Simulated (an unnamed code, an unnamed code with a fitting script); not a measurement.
# Mesh, cutoff and frequencies in RPA: BAs (F-43m), part 3 of 4

Aim: see which settings move the RPA energy of BAs (F-43m), and what they cost.

unnamed code; EXX+RPA on LDA, plane waves, norm-conserving pseudopotentials.

So far. Step 17 (Long-wave term, 4×4×4 mesh, cutoffs to 160 eV, 131 …): Extrapolated from these cutoffs, the correlation energy is -15.53 eV per atom (fit error 0.24); such a limit moves with the range of cutoffs.

In doubt: RPA on norm-conserving files with a d shell is listed as unsure, so the values of those runs are not to be relied on.

### Step 18. Response cutoff, 4×4×4 mesh, cutoffs to 340 eV, 387 empty bands

Input file input.yaml:

```yaml
crystal:
  lattice:
    - [0.0, 2.3885, 2.3885]
    - [2.3885, 0.0, 2.3885]
    - [2.3885, 2.3885, 0.0]
  atoms:
    - { symbol: B, position: [0.0, 0.0, 0.0] }
    - { symbol: As, position: [0.75, 0.75, 0.75] }
kpoints:
  mp_grid: { grid: [4, 4, 4] }
hamiltonian:
  xc: lda
  pseudopotentials: { kind: nc, xc_functional: pbe }
scf:
  occupations: { method: fixed }
  lower_state_search: "off"
  convergence: { dr2_threshold: 1.0e-09 }
output:
  rpa_energy:
    ecut_chi_ladder: [204, 238, 272, 306, 340]
    long_wavelength: optical_limit
    n_empty_bands: 387
basis:
  ecutwfc: 1142.878222
  xc_grid: 3
```

On the command line:

```sh
dft run input.yaml --threads 8 --pin off --max-ram 18432MiB --backend cpu --events-out ev --progress --plain --runs-dir out
```

The log of the run:

```text
[...]
Crystal: 2 atoms, lattice volume = 27.252 Å³
Basis set: ecut = 1142.878222 eV, 2421 PW (Γ), exchange–correlation on 120×120×120 points (27 copies of the dense FFT grid, shifted against one another)
Bands: 13, of which v1, the nominal top of the filled ones, is band 9 counted from 1 (8 counted from 0)
Symmetry: 24 space group operations
[...]
k-points: 8 of 64 (time reversal used)
[...]
( 0.0000,  0.2500, -0.2500)    0.93006     0.147557           0.145382   0.080886
    ( 0.0000,  0.2500,  0.5000)    1.09059     0.186677           0.183669   0.108312
    ( 0.0000,  0.0000,  0.5000)    1.13908     0.191653           0.188365   0.115064
    ( 0.0000,  0.5000,  0.5000)    1.31530     0.243225           0.238805   0.151231
  core–valence xc dropped  : E_EXX =     -2542.811679 eV   E_EXX+RPA =     -2578.420833 eV
  core–valence xc semilocal: E_EXX =     -2893.156705 eV   E_EXX+RPA =     -2928.765859 eV
[key lines of the parts left out:]
SCF converged after 9 iterations
Free energy (F): -2957.561246 eV
Fermi energy:    11.134457 eV
```

Wall time 39 s (8 threads of Arm Neoverse V2, shared host); peak memory 3.6 GiB.

This step gave:

- exact exchange energy: -256.3855 eV
- RPA correlation energy: -35.61 eV

Extrapolated from these cutoffs, the correlation energy is -17.80 eV per atom (fit error 0.04); such a limit moves with the range of cutoffs.

### Step 19. Response cutoff, 4×4×4 mesh, cutoffs to 340 eV, 407 empty bands, volume +5 %

input.yaml, the sections that differ from step 18:

```yaml
crystal:
  lattice:
    - [0.0, 2.4276626983, 2.4276626983]
    - [2.4276626983, 0.0, 2.4276626983]
    - [2.4276626983, 2.4276626983, 0.0]
  atoms:
    - { symbol: B, position: [0.0, 0.0, 0.0] }
    - { symbol: As, position: [0.75, 0.75, 0.75] }
output:
  rpa_energy:
    ecut_chi_ladder: [204, 238, 272, 306, 340]
    long_wavelength: optical_limit
    n_empty_bands: 407
# kpoints, hamiltonian, scf, basis: as in step 18
```

The log of the run:

```text
[...]
Crystal: 2 atoms, lattice volume = 28.615 Å³
Basis set: ecut = 1142.878222 eV, 2565 PW (Γ), exchange–correlation on 120×120×120 points (27 copies of the dense FFT grid, shifted against one another)
Bands: 13, of which v1, the nominal top of the filled ones, is band 9 counted from 1 (8 counted from 0)
Symmetry: 24 space group operations
[...]
k-points: 8 of 64 (time reversal used)
[...]
( 0.0000,  0.2500, -0.2500)    0.91505     0.146334           0.144247   0.079774
    ( 0.0000,  0.2500,  0.5000)    1.07300     0.185079           0.182193   0.106829
    ( 0.0000,  0.0000,  0.5000)    1.12071     0.189751           0.186596   0.113450
    ( 0.0000,  0.5000,  0.5000)    1.29408     0.241066           0.236827   0.149173
  core–valence xc dropped  : E_EXX =     -2542.760098 eV   E_EXX+RPA =     -2578.367596 eV
  core–valence xc semilocal: E_EXX =     -2893.077528 eV   E_EXX+RPA =     -2928.685026 eV
[key lines of the parts left out:]
SCF converged after 9 iterations
Free energy (F): -2957.513563 eV
Fermi energy:    10.360831 eV
```

Elapsed: 44 s, on 8 threads; peak memory 3.9 GiB.

This step gave:

| Quantity | Value |
| --- | --- |
| exact exchange energy | -255.4905 eV |
| RPA correlation energy | -35.61 eV |

Extrapolated from these cutoffs, the correlation energy is -17.80 eV per atom (fit error 0.04); such a limit moves with the range of cutoffs.

### Step 20. Bands, 4×4×4 mesh, cutoffs to 160 eV, 302 empty bands

input.yaml, the sections that differ from step 19:

```yaml
crystal:
  lattice:
    - [0.0, 2.3885, 2.3885]
    - [2.3885, 0.0, 2.3885]
    - [2.3885, 2.3885, 0.0]
  atoms:
    - { symbol: B, position: [0.0, 0.0, 0.0] }
    - { symbol: As, position: [0.75, 0.75, 0.75] }
output:
  rpa_energy:
    ecut_chi_ladder: [96, 112, 128, 144, 160]
    long_wavelength: optical_limit
    n_empty_bands: 302
# kpoints, hamiltonian, scf, basis: as in step 19
```

The log of the run:

```text
[...]
Crystal: 2 atoms, lattice volume = 27.252 Å³
Basis set: ecut = 1142.878222 eV, 2421 PW (Γ), exchange–correlation on 120×120×120 points (27 copies of the dense FFT grid, shifted against one another)
Bands: 13, of which v1, the nominal top of the filled ones, is band 9 counted from 1 (8 counted from 0)
Symmetry: 24 space group operations
[...]
k-points: 8 of 64 (time reversal used)
[...]
( 0.0000,  0.2500, -0.2500)    0.93006     0.147557           0.144281   0.081225
    ( 0.0000,  0.2500,  0.5000)    1.09059     0.186677           0.182153   0.108799
    ( 0.0000,  0.0000,  0.5000)    1.13908     0.191653           0.186711   0.115630
    ( 0.0000,  0.5000,  0.5000)    1.31530     0.243225           0.236595   0.152036
  core–valence xc dropped  : E_EXX =     -2542.811679 eV   E_EXX+RPA =     -2574.128920 eV
  core–valence xc semilocal: E_EXX =     -2893.156705 eV   E_EXX+RPA =     -2924.473946 eV
[key lines of the parts left out:]
SCF converged after 9 iterations
Free energy (F): -2957.561246 eV
Fermi energy:    11.134457 eV
```

Elapsed: 13 s, on 8 threads; peak memory 2.5 GiB; 89 s of CPU time.

Numbers from this step:

- exact exchange energy: -256.3855 eV
- RPA correlation energy: -31.32 eV

Extrapolated from these cutoffs, the correlation energy is -15.66 eV per atom (fit error 0.22); such a limit moves with the range of cutoffs.

### Step 21. Bands, 4×4×4 mesh, cutoffs to 160 eV, 317 empty bands, volume +5 %

input.yaml, the sections that differ from step 20:

```yaml
crystal:
  lattice:
    - [0.0, 2.4276626983, 2.4276626983]
    - [2.4276626983, 0.0, 2.4276626983]
    - [2.4276626983, 2.4276626983, 0.0]
  atoms:
    - { symbol: B, position: [0.0, 0.0, 0.0] }
    - { symbol: As, position: [0.75, 0.75, 0.75] }
output:
  rpa_energy:
    ecut_chi_ladder: [96, 112, 128, 144, 160]
    long_wavelength: optical_limit
    n_empty_bands: 317
# kpoints, hamiltonian, scf, basis: as in step 20
```

The log of the run:

```text
[...]
Crystal: 2 atoms, lattice volume = 28.615 Å³
Basis set: ecut = 1142.878222 eV, 2565 PW (Γ), exchange–correlation on 120×120×120 points (27 copies of the dense FFT grid, shifted against one another)
Bands: 13, of which v1, the nominal top of the filled ones, is band 9 counted from 1 (8 counted from 0)
Symmetry: 24 space group operations
[...]
k-points: 8 of 64 (time reversal used)
[...]
( 0.0000,  0.2500, -0.2500)    0.91505     0.146334           0.143181   0.080082
    ( 0.0000,  0.2500,  0.5000)    1.07300     0.185079           0.180727   0.107326
    ( 0.0000,  0.0000,  0.5000)    1.12071     0.189751           0.184996   0.113965
    ( 0.0000,  0.5000,  0.5000)    1.29408     0.241066           0.234689   0.149886
  core–valence xc dropped  : E_EXX =     -2542.760098 eV   E_EXX+RPA =     -2574.008816 eV
  core–valence xc semilocal: E_EXX =     -2893.077528 eV   E_EXX+RPA =     -2924.326246 eV
[key lines of the parts left out:]
SCF converged after 9 iterations
Free energy (F): -2957.513563 eV
Fermi energy:    10.360831 eV
```

Elapsed: 14 s, on 8 threads; peak memory 2.7 GiB.

Numbers from this step:

| Item | Value |
| --- | --- |
| exact exchange energy | -255.4905 eV |
| RPA correlation energy | -31.25 eV |

Extrapolated from these cutoffs, the correlation energy is -15.62 eV per atom (fit error 0.24); such a limit moves with the range of cutoffs.

### Step 22. Wavefunction cutoff, 4×4×4 mesh, cutoffs to 160 eV, 125 empty bands

input.yaml, the sections that differ from step 21:

```yaml
crystal:
  lattice:
    - [0.0, 2.3885, 2.3885]
    - [2.3885, 0.0, 2.3885]
    - [2.3885, 2.3885, 0.0]
  atoms:
    - { symbol: B, position: [0.0, 0.0, 0.0] }
    - { symbol: As, position: [0.75, 0.75, 0.75] }
output:
  rpa_energy:
    ecut_chi_ladder: [96, 112, 128, 144, 160]
    long_wavelength: optical_limit
    n_empty_bands: 125
basis:
  ecutwfc: 800
  xc_grid: 3
# kpoints, hamiltonian, scf: as in step 21
```

The log of the run:

```text
Warning: basis.ecutwfc = 800 eV is below the records' recommended 1142.878222 eV, and the density's cutoff is lower with it unless basis.ecutrho_ratio is high enough to keep the records' density cutoff: compare with a run at a higher cutoff
[...]
Crystal: 2 atoms, lattice volume = 27.252 Å³
Basis set: ecut = 800 eV, 1411 PW (Γ), exchange–correlation on 96×96×96 points (27 copies of the dense FFT grid, shifted against one another)
[...]
( 0.0000,  0.2500, -0.2500)    0.93006     0.147833           0.136826   0.081489
    ( 0.0000,  0.2500,  0.5000)    1.09059     0.187047           0.171944   0.109132
    ( 0.0000,  0.0000,  0.5000)    1.13908     0.192051           0.175580   0.115975
    ( 0.0000,  0.5000,  0.5000)    1.31530     0.243747           0.221830   0.152470
  core–valence xc dropped  : E_EXX =     -2541.694312 eV   E_EXX+RPA =     -2573.000203 eV
  core–valence xc semilocal: E_EXX =     -2890.702786 eV   E_EXX+RPA =     -2922.008677 eV
[key lines of the parts left out:]
SCF converged after 8 iterations
Free energy (F): -2955.160297 eV
Fermi energy:    11.148706 eV
```

Elapsed: 5 s, on 8 threads; peak memory 0.72 GiB; 32 s of CPU time.

Numbers from this step:

```
exact exchange energy  : -256.0669 eV
RPA correlation energy : -31.31 eV
```

Extrapolated from these cutoffs, the correlation energy is -15.65 eV per atom (fit error 0.22); such a limit moves with the range of cutoffs.

### Step 23. Wavefunction cutoff, 4×4×4 mesh, cutoffs to 160 eV, 131 empty bands, volume +5 %

input.yaml, the sections that differ from step 22:

```yaml
crystal:
  lattice:
    - [0.0, 2.4276626983, 2.4276626983]
    - [2.4276626983, 0.0, 2.4276626983]
    - [2.4276626983, 2.4276626983, 0.0]
  atoms:
    - { symbol: B, position: [0.0, 0.0, 0.0] }
    - { symbol: As, position: [0.75, 0.75, 0.75] }
output:
  rpa_energy:
    ecut_chi_ladder: [96, 112, 128, 144, 160]
    long_wavelength: optical_limit
    n_empty_bands: 131
# kpoints, hamiltonian, scf, basis: as in step 22
```

The log of the run:

```text
[...]
Crystal: 2 atoms, lattice volume = 28.615 Å³
Basis set: ecut = 800 eV, 1459 PW (Γ), exchange–correlation on 96×96×96 points (27 copies of the dense FFT grid, shifted against one another)
Bands: 13, of which v1, the nominal top of the filled ones, is band 9 counted from 1 (8 counted from 0)
Symmetry: 24 space group operations
[...]
k-points: 8 of 64 (time reversal used)
[...]
( 0.0000,  0.2500, -0.2500)    0.91505     0.146603           0.135982   0.080340
    ( 0.0000,  0.2500,  0.5000)    1.07300     0.185441           0.170866   0.107650
    ( 0.0000,  0.0000,  0.5000)    1.12071     0.190138           0.174244   0.114300
    ( 0.0000,  0.5000,  0.5000)    1.29408     0.241576           0.220422   0.150308
  core–valence xc dropped  : E_EXX =     -2541.649714 eV   E_EXX+RPA =     -2572.887401 eV
  core–valence xc semilocal: E_EXX =     -2890.634514 eV   E_EXX+RPA =     -2921.872201 eV
[key lines of the parts left out:]
SCF converged after 8 iterations
Free energy (F): -2955.124565 eV
Fermi energy:    10.377228 eV
```

Elapsed: 5 s, on 8 threads; peak memory 0.76 GiB; 33 s of CPU time.

This step gave:

| Item | Value |
| --- | --- |
| exact exchange energy | -255.1727 eV |
| RPA correlation energy | -31.24 eV |

Extrapolated from these cutoffs, the correlation energy is -15.62 eV per atom (fit error 0.23); such a limit moves with the range of cutoffs.

### Step 24. Pair-density box, 4×4×4 mesh, cutoffs to 160 eV, 125 empty bands

input.yaml, the sections that differ from step 23:

```yaml
crystal:
  lattice:
    - [0.0, 2.3885, 2.3885]
    - [2.3885, 0.0, 2.3885]
    - [2.3885, 2.3885, 0.0]
  atoms:
    - { symbol: B, position: [0.0, 0.0, 0.0] }
    - { symbol: As, position: [0.75, 0.75, 0.75] }
output:
  rpa_energy:
    ecut_chi_ladder: [96, 112, 128, 144, 160]
    long_wavelength: optical_limit
    n_empty_bands: 125
    ecutfock_ratio: 2
basis:
  ecutwfc: 1142.878222
  xc_grid: 3
# kpoints, hamiltonian, scf: as in step 23
```

The log of the run:

```text
[...]
Crystal: 2 atoms, lattice volume = 27.252 Å³
Basis set: ecut = 1142.878222 eV, 2421 PW (Γ), exchange–correlation on 120×120×120 points (27 copies of the dense FFT grid, shifted against one another)
Bands: 13, of which v1, the nominal top of the filled ones, is band 9 counted from 1 (8 counted from 0)
Symmetry: 24 space group operations
[...]
k-points: 8 of 64 (time reversal used)
[...]
( 0.0000,  0.2500, -0.2500)    0.93006     0.147557           0.136648   0.081225
    ( 0.0000,  0.2500,  0.5000)    1.09059     0.186677           0.171684   0.108800
    ( 0.0000,  0.0000,  0.5000)    1.13908     0.191653           0.175297   0.115631
    ( 0.0000,  0.5000,  0.5000)    1.31530     0.243225           0.221438   0.152037
  core–valence xc dropped  : E_EXX =     -2542.811679 eV   E_EXX+RPA =     -2574.133843 eV
  core–valence xc semilocal: E_EXX =     -2893.156705 eV   E_EXX+RPA =     -2924.478869 eV
[key lines of the parts left out:]
SCF converged after 9 iterations
Free energy (F): -2957.561246 eV
Fermi energy:    11.134457 eV
```

Wall time 5.2 s (8 threads); peak memory 0.93 GiB.

This step gave:

```yaml
exact_exchange_energy: -256.3855 eV
rpa_correlation_energy: -31.32 eV
```

Extrapolated from these cutoffs, the correlation energy is -15.66 eV per atom (fit error 0.23); such a limit moves with the range of cutoffs.

### Step 25. Pair-density box, 4×4×4 mesh, cutoffs to 160 eV, 131 empty bands, volume +5 %

input.yaml, the sections that differ from step 24:

```yaml
crystal:
  lattice:
    - [0.0, 2.4276626983, 2.4276626983]
    - [2.4276626983, 0.0, 2.4276626983]
    - [2.4276626983, 2.4276626983, 0.0]
  atoms:
    - { symbol: B, position: [0.0, 0.0, 0.0] }
    - { symbol: As, position: [0.75, 0.75, 0.75] }
output:
  rpa_energy:
    ecut_chi_ladder: [96, 112, 128, 144, 160]
    long_wavelength: optical_limit
    n_empty_bands: 131
    ecutfock_ratio: 2
# kpoints, hamiltonian, scf, basis: as in step 24
```

The log of the run:

```text
[...]
Crystal: 2 atoms, lattice volume = 28.615 Å³
Basis set: ecut = 1142.878222 eV, 2565 PW (Γ), exchange–correlation on 120×120×120 points (27 copies of the dense FFT grid, shifted against one another)
Bands: 13, of which v1, the nominal top of the filled ones, is band 9 counted from 1 (8 counted from 0)
Symmetry: 24 space group operations
[...]
k-points: 8 of 64 (time reversal used)
[...]
( 0.0000,  0.2500, -0.2500)    0.91505     0.146334           0.135822   0.080082
    ( 0.0000,  0.2500,  0.5000)    1.07300     0.185079           0.170631   0.107327
    ( 0.0000,  0.0000,  0.5000)    1.12071     0.189751           0.173990   0.113966
    ( 0.0000,  0.5000,  0.5000)    1.29408     0.241066           0.220066   0.149887
  core–valence xc dropped  : E_EXX =     -2542.760098 eV   E_EXX+RPA =     -2574.012903 eV
  core–valence xc semilocal: E_EXX =     -2893.077528 eV   E_EXX+RPA =     -2924.330333 eV
[key lines of the parts left out:]
SCF converged after 9 iterations
Free energy (F): -2957.513563 eV
Fermi energy:    10.360831 eV
```

It took 5.5 s on 8 threads; peak memory 0.99 GiB; 37 s of CPU time.

Numbers from this step:

- exact exchange energy: -255.4905 eV
- RPA correlation energy: -31.25 eV

Extrapolated from these cutoffs, the correlation energy is -15.63 eV per atom (fit error 0.24); such a limit moves with the range of cutoffs.

### Step 26. k mesh, 6×6×6 mesh, cutoffs to 160 eV, 125 empty bands

input.yaml, the sections that differ from step 25:

```yaml
crystal:
  lattice:
    - [0.0, 2.3885, 2.3885]
    - [2.3885, 0.0, 2.3885]
    - [2.3885, 2.3885, 0.0]
  atoms:
    - { symbol: B, position: [0.0, 0.0, 0.0] }
    - { symbol: As, position: [0.75, 0.75, 0.75] }
kpoints:
  mp_grid: { grid: [6, 6, 6] }
output:
  rpa_energy:
    ecut_chi_ladder: [96, 112, 128, 144, 160]
    long_wavelength: optical_limit
    n_empty_bands: 125
# hamiltonian, scf, basis: as in step 25
```

The log of the run:

```text
[...]
Crystal: 2 atoms, lattice volume = 27.252 Å³
Basis set: ecut = 1142.878222 eV, 2421 PW (Γ), exchange–correlation on 120×120×120 points (27 copies of the dense FFT grid, shifted against one another)
Bands: 13, of which v1, the nominal top of the filled ones, is band 9 counted from 1 (8 counted from 0)
Symmetry: 24 space group operations
[...]
k-points: 16 of 216 (time reversal used)
[...]
( 0.0000,  0.1667, -0.1667)    0.62004     0.079328           0.074489   0.037809
    ( 0.0000,  0.1667,  0.3333)    0.72706     0.102661           0.096009   0.051357
    ( 0.0000,  0.0000,  0.3333)    0.75939     0.106300           0.099043   0.055278
    ( 0.0000,  0.3333,  0.3333)    0.87687     0.137860           0.128187   0.073367
  core–valence xc dropped  : E_EXX =     -2542.885039 eV   E_EXX+RPA =     -2574.201575 eV
  core–valence xc semilocal: E_EXX =     -2893.228631 eV   E_EXX+RPA =     -2924.545167 eV
[key lines of the parts left out:]
SCF converged after 9 iterations
Free energy (F): -2957.725605 eV
Fermi energy:    11.101804 eV
```

The job ended after 29 s (8 threads; peak memory 0.99 GiB).

This step gave:

```yaml
exact_exchange_energy: -256.2116 eV
rpa_correlation_energy: -31.32 eV
```

Extrapolated from these cutoffs, the correlation energy is -15.66 eV per atom (fit error 0.22); such a limit moves with the range of cutoffs.

### Step 27. k mesh, 6×6×6 mesh, cutoffs to 160 eV, 131 empty bands, volume +5 %

input.yaml, the sections that differ from step 26:

```yaml
crystal:
  lattice:
    - [0.0, 2.4276626983, 2.4276626983]
    - [2.4276626983, 0.0, 2.4276626983]
    - [2.4276626983, 2.4276626983, 0.0]
  atoms:
    - { symbol: B, position: [0.0, 0.0, 0.0] }
    - { symbol: As, position: [0.75, 0.75, 0.75] }
output:
  rpa_energy:
    ecut_chi_ladder: [96, 112, 128, 144, 160]
    long_wavelength: optical_limit
    n_empty_bands: 131
# kpoints, hamiltonian, scf, basis: as in step 26
```

The log of the run:

```text
[...]
Crystal: 2 atoms, lattice volume = 28.615 Å³
Basis set: ecut = 1142.878222 eV, 2565 PW (Γ), exchange–correlation on 120×120×120 points (27 copies of the dense FFT grid, shifted against one another)
Bands: 13, of which v1, the nominal top of the filled ones, is band 9 counted from 1 (8 counted from 0)
Symmetry: 24 space group operations
[...]
k-points: 16 of 216 (time reversal used)
[...]
( 0.0000,  0.1667, -0.1667)    0.61004     0.078797           0.074122   0.037294
    ( 0.0000,  0.1667,  0.3333)    0.71533     0.101943           0.095516   0.050639
    ( 0.0000,  0.0000,  0.3333)    0.74714     0.105434           0.098422   0.054474
    ( 0.0000,  0.3333,  0.3333)    0.86272     0.136867           0.127522   0.072397
  core–valence xc dropped  : E_EXX =     -2542.828463 eV   E_EXX+RPA =     -2574.202683 eV
  core–valence xc semilocal: E_EXX =     -2893.144696 eV   E_EXX+RPA =     -2924.518915 eV
[key lines of the parts left out:]
SCF converged after 9 iterations
Free energy (F): -2957.673823 eV
Fermi energy:    10.329098 eV
```

The job ended after 31 s (8 threads; peak memory 1.1 GiB).

This step gave:

```yaml
exact_exchange_energy: -255.3163 eV
rpa_correlation_energy: -31.37 eV
```

Extrapolated from these cutoffs, the correlation energy is -15.69 eV per atom (fit error 0.22); such a limit moves with the range of cutoffs.

(Part 3 of 4 ends here.)

[Paths, hosts, dates, memory and timing lines, banners, echoed tables and standing remarks are left out of the program output.]

[Logs are printed without paths, hosts, clocks, repeated set-up lines and the standing remarks that a program may print on its own settings, such as how far it seeks lower states.]

[Runs of the session that timed out or met a known fault of the program may be left out.]

[Hosts, paths, dates, database ids (printed as entryN), source tags and the programs' standing remarks are cut or masked in the printed files.]
